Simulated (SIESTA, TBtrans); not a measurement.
# Transport through 6 layers of VN(001) between V(100) leads (relaxed at zero bias, lead layers held), part 2 of 2

Aim: how much does the transmission of 6 layers of VN(001) between V(100) leads (relaxed at zero bias, lead layers held) hang on the level of theory, and what does each level cost? The current runs along the third cell vector; the first and last atoms are layers of the leads.

SIESTA 5.4.2 and TBtrans 5.4.2; PBE, numerical atomic orbitals (DZP), PseudoDojo norm-conserving files converted to PSML; other levels are named step by step (the session's first sound run).

So far, conductance (G₀): step 5 (transmission at zero bias, case PBE, DZP, periodic) 0.324. Also open channels of the lead: step 5 2.54.

## (6) Self-consistent junction, 0 V, case basis SZP

This step: PBE, numerical atomic orbitals (SZP), PseudoDojo norm-conserving files converted to PSML; periodic run of the junction (SIESTA 5.4.2).

Changed here: basis SZP. A smaller basis is cheaper as a rule and a larger one more complete; the conductance shows what that is worth. The electrode was run again at this level first.

Input file DEV.fdf:

```
SystemLabel DEV
NumberOfAtoms 28
NumberOfSpecies 2
%block ChemicalSpeciesLabel
  1 23 V
  2 7 N
%endblock ChemicalSpeciesLabel
LatticeConstant 1.0 Ang
%block LatticeVectors
  2.990000 0.000000 0.000000
  0.000000 2.990000 0.000000
  0.000000 0.000000 36.775000
%endblock LatticeVectors
AtomicCoordinatesFormat Ang
%block AtomicCoordinatesAndAtomicSpecies
  0.000000 0.000000 0.747500 1
  1.495000 1.495000 2.242500 1
  0.000000 0.000000 3.737500 1
  1.495000 1.495000 5.232500 1
  0.000000 0.000000 6.727500 1
  1.495000 1.495000 8.222500 1
  -0.000000 -0.000000 9.762064 1
  1.495000 1.495000 11.251596 1
  1.495000 1.495000 13.160604 2
  -0.000000 0.000000 13.270366 1
  0.000000 0.000000 15.282459 2
  1.495000 1.495000 15.174716 1
  1.495000 1.495000 17.299081 2
  -0.000000 0.000000 17.450939 1
  -0.000000 -0.000000 19.476011 2
  1.495000 1.495000 19.323991 1
  1.495000 1.495000 21.492751 2
  0.000000 -0.000000 21.600339 1
  0.000000 -0.000000 23.614411 2
  1.495000 1.495000 23.504413 1
  -0.000000 0.000000 25.522887 1
  1.495000 1.495000 27.012729 1
  0.000000 0.000000 28.552500 1
  1.495000 1.495000 30.047500 1
  0.000000 0.000000 31.542500 1
  1.495000 1.495000 33.037500 1
  0.000000 0.000000 34.532500 1
  1.495000 1.495000 36.027500 1
%endblock AtomicCoordinatesAndAtomicSpecies
XC.Functional GGA
XC.Authors PBE
PAO.BasisSize SZP
PAO.EnergyShift 0.01 Ry
PAO.SplitNorm 0.15
Mesh.Cutoff 300 Ry
ElectronicTemperature 300 K
Spin non-polarized
MaxSCFIterations 200
SCF.MustConverge true
SCF.DM.Tolerance 0.0001
SCF.H.Tolerance 0.001 eV
SCF.Mixer.Method Pulay
SCF.Mixer.Weight 0.05
SCF.Mixer.History 10
WriteMullikenPop 1
%block kgrid.MonkhorstPack
  10 0 0 0.0
  0 10 0 0.0
  0 0 2 0.0
%endblock kgrid.MonkhorstPack
%block TS.Elecs
  Left
  Right
%endblock TS.Elecs
%block TS.Elec.Left
  HS ELEC.TSHS
  DM-init bulk
  chemical-potential Left
  semi-inf-direction -A3
  electrode-position 1
  bulk true
  Eta 0.0001 eV
  Out-of-core true
  tbt.Out-of-core false
%endblock TS.Elec.Left
%block TS.Elec.Right
  HS ELEC.TSHS
  DM-init bulk
  chemical-potential Right
  semi-inf-direction +A3
  electrode-position end -1
  bulk true
  Eta 0.0001 eV
  Out-of-core true
  tbt.Out-of-core false
%endblock TS.Elec.Right
%block TS.ChemPots
  Left
  Right
%endblock TS.ChemPots
%block TS.ChemPot.Left
  mu V/2
  contour.eq
    begin
      C-Left
      T-Left
    end
%endblock TS.ChemPot.Left
%block TS.Contour.C-Left
  part circle
  from -90.0 eV + V/2 to -10 kT + V/2
  points 40
  method g-legendre
%endblock TS.Contour.C-Left
%block TS.Contour.T-Left
  part tail
  from prev to inf
  points 10
  method g-fermi
%endblock TS.Contour.T-Left
%block TS.ChemPot.Right
  mu -V/2
  contour.eq
    begin
      C-Right
      T-Right
    end
%endblock TS.ChemPot.Right
%block TS.Contour.C-Right
  part circle
  from -90.0 eV - V/2 to -10 kT - V/2
  points 40
  method g-legendre
%endblock TS.Contour.C-Right
%block TS.Contour.T-Right
  part tail
  from prev to inf
  points 10
  method g-fermi
%endblock TS.Contour.T-Right
TS.Elecs.Neglect.Principal true
TS.Contours.Eq.Pole 2.5 eV
%block TS.Contours.nEq
  neq
%endblock TS.Contours.nEq
%block TS.Contour.nEq.neq
  part line
  from -|V|/2 - 5 kT to |V|/2 + 5 kT
  delta 0.02 eV
  method mid-rule
%endblock TS.Contour.nEq.neq
Diag.ParallelOverK true
SaveElectrostaticPotential true
DM.UseSaveDM true
SolutionMethod diagon
TS.HS.Save true
```

Command:

```bash
$ OMP_NUM_THREADS=1 mpirun -n 4 siesta DEV.fdf > szp.scf0.out
```

Elapsed: 9.5 min, on 4 MPI ranks of Arm Neoverse N1, shared host; peak memory 1.1 GiB.

Numbers from this step:

```
free energy  : -45867.7512 eV
Fermi energy : -5.711 eV
orbitals     : 340
lead step    : 0.01903 eV
```

Counted from each run's Fermi level, the end layer's on-site energies lie 0.019 eV from those of the bulk electrode, a small step on average.

## (7) Transmission at zero bias, case basis SZP

This step: PBE, numerical atomic orbitals (SZP), PseudoDojo norm-conserving files converted to PSML; Hamiltonian of the periodic cell between leads' self-energies (TBtrans 5.4.2).

Input file TBT.fdf:

```
TS.Voltage 0 eV
TBT.HS DEV.TSHS
%block TBT.k
  18 0 0 0.0
  0 18 0 0.0
  0 0 1 0.0
%endblock TBT.k
%block TBT.Contour.line
  from -1.02 eV to 1.02 eV
  delta 0.04 eV
  method mid-rule
%endblock TBT.Contour.line
TBT.T.Bulk true
TBT.DOS.Gf true
TBT.T.Eig 0
TBT.Elecs.Eta 0.0001 eV
%include DEV.fdf
```

Command:

```bash
$ OMP_NUM_THREADS=1 mpirun -n 4 tbtrans TBT.fdf > szp.tbt0.out
```

Elapsed: 3.1 min, on 4 MPI ranks; peak memory 0.21 GiB.

This step gave:

* transmission at the Fermi level: 0.2892
* open channels of the lead: 2.562
* conductance: 0.3064 G₀
* conductance per area: 2.66e14 S/m²

One spin. Transmission against energy, zero at the Fermi level:

| energy (eV) | transmission |
| --- | --- |
| -1.000 | 0.298 |
| -0.920 | 0.307 |
| -0.800 | 0.322 |
| -0.720 | 0.345 |
| -0.600 | 0.344 |
| -0.520 | 0.273 |
| -0.440 | 0.279 |
| -0.320 | 0.313 |
| -0.240 | 0.315 |
| -0.160 | 0.330 |
| -0.120 | 0.347 |
| -0.040 | 0.261 |
| 0.000 | 0.289 |
| 0.040 | 0.352 |
| 0.080 | 0.389 |
| 0.160 | 0.328 |
| 0.240 | 0.341 |
| 0.280 | 0.372 |
| 0.320 | 0.320 |
| 0.360 | 0.365 |
| 0.440 | 0.244 |
| 0.520 | 0.154 |
| 0.600 | 0.170 |
| 0.720 | 0.140 |
| 0.800 | 0.0978 |
| 0.920 | 0.174 |
| 1.000 | 0.183 |

The conductance is 0.306 G0, 5.4 % under that of the case PBE, DZP, periodic. The layers next to the electrodes carry up to 3.0 times the density of states of their neighbours, as a mean over the energy window, which a clean join to the bulk electrodes would not give, so these densities of states aren't the junction's own. In two junctions of this kind that were run again with their own Hamiltonian in the electrode layers, the excess vanished and the conductance moved by 4 and 5 % (one of them with a smaller broadening too); single k-points can move more. Per area that is a resistance of 0.00377 Ω µm², or 3.31 fΩ m² once the contact resistance of the lead's 2.504 channels (thermal mean) is taken off.

## (8) The ladder of levels

This step: transmission of one junction over levels of basis, functional and code, with cost (SIESTA post-processed).

The levels are set side by side. They share one geometry, unless a row names other leads, so they differ by the settings that each row names.

Times from shared hosts. Ladder, by row:

| level | program | T at E_F, sum over listed spins | conductance (G0) | r.m.s. of T(E) from the first row | core-minutes, all zero-bias steps |
| --- | --- | --- | --- | --- | --- |
| PBE, DZP, periodic | TBtrans | 0.3376 | 0.3239 | 0 | 118.4 |
| basis SZP | TBtrans | 0.2892 | 0.3064 | 0.0362 | 52.14 |

1e-10 stands for smaller values and for energies where a level's lead has no channel. Table of transmission by energy, zero at the Fermi level:

| energy (eV) | PBE, DZP, periodic | basis SZP |
| --- | --- | --- |
| -1.000 | 0.265 | 0.298 |
| -0.920 | 0.286 | 0.307 |
| -0.800 | 0.299 | 0.322 |
| -0.720 | 0.291 | 0.345 |
| -0.640 | 0.341 | 0.342 |
| -0.600 | 0.290 | 0.344 |
| -0.520 | 0.265 | 0.273 |
| -0.440 | 0.285 | 0.279 |
| -0.320 | 0.236 | 0.313 |
| -0.240 | 0.272 | 0.315 |
| -0.160 | 0.327 | 0.330 |
| -0.040 | 0.276 | 0.261 |
| 0.000 | 0.338 | 0.289 |
| 0.040 | 0.354 | 0.352 |
| 0.080 | 0.379 | 0.389 |
| 0.160 | 0.304 | 0.328 |
| 0.240 | 0.367 | 0.341 |
| 0.320 | 0.290 | 0.320 |
| 0.360 | 0.319 | 0.365 |
| 0.440 | 0.219 | 0.244 |
| 0.520 | 0.164 | 0.154 |
| 0.600 | 0.214 | 0.170 |
| 0.720 | 0.181 | 0.140 |
| 0.800 | 0.177 | 0.0978 |
| 0.920 | 0.186 | 0.174 |
| 1.000 | 0.196 | 0.183 |

## (9) Outcome

- conductance, PBE, DZP, periodic: 0.324 G₀
- conductance, basis SZP: 0.306 G₀
- largest force component left on a free atom in the relaxation shown, at its settings: 0.0850 eV/Å

The conductance is 0.324 G0 by PBE, DZP, periodic and spans 0.306 (basis SZP) to 0.324 G0 (PBE, DZP, periodic) over the 2 levels of the ladder counted here; side tests aren't counted. So the choice hardly matters here. In the case PBE, DZP, periodic the junction passes 13 % of what the lead's channels allow. Among rungs that give a conductance the cost spans 52 to 118 core-minutes on shared hosts, where costs within about 30 % count as alike and the number of cycles enters too; among the ladder's rungs the cheapest within 10 % of the conductance by PBE, DZP, periodic is basis SZP, a match at the Fermi level that need not hold over the whole curve. In the case basis SZP T(E) doesn't run one way near the Fermi level; it lies from 0.26 to 0.39 within 0.08 eV. The transverse mesh and the energy step were not refined, so the conductance is not shown to be converged. The join to the bulk electrodes is poor in 1 of the transmission runs shown, as the density of states beside them shows, so differences of a few per cent between cases aren't significant. The film is strained to the lead's lattice, with one termination and registry. Of the session's 8 records, 1 is not shown: repeated electrode runs and relaxations, cycles of the same form as earlier ones, some side tests of settings, or summaries that rest on unsound runs.

[Logs are printed without paths, hosts, clocks, repeated set-up lines and the standing remarks that a program may print on its own settings, such as how far it seeks lower states.]

[Hosts, paths, dates, database ids (printed as entryN), source tags and the programs' standing remarks are cut or masked in the printed files.]
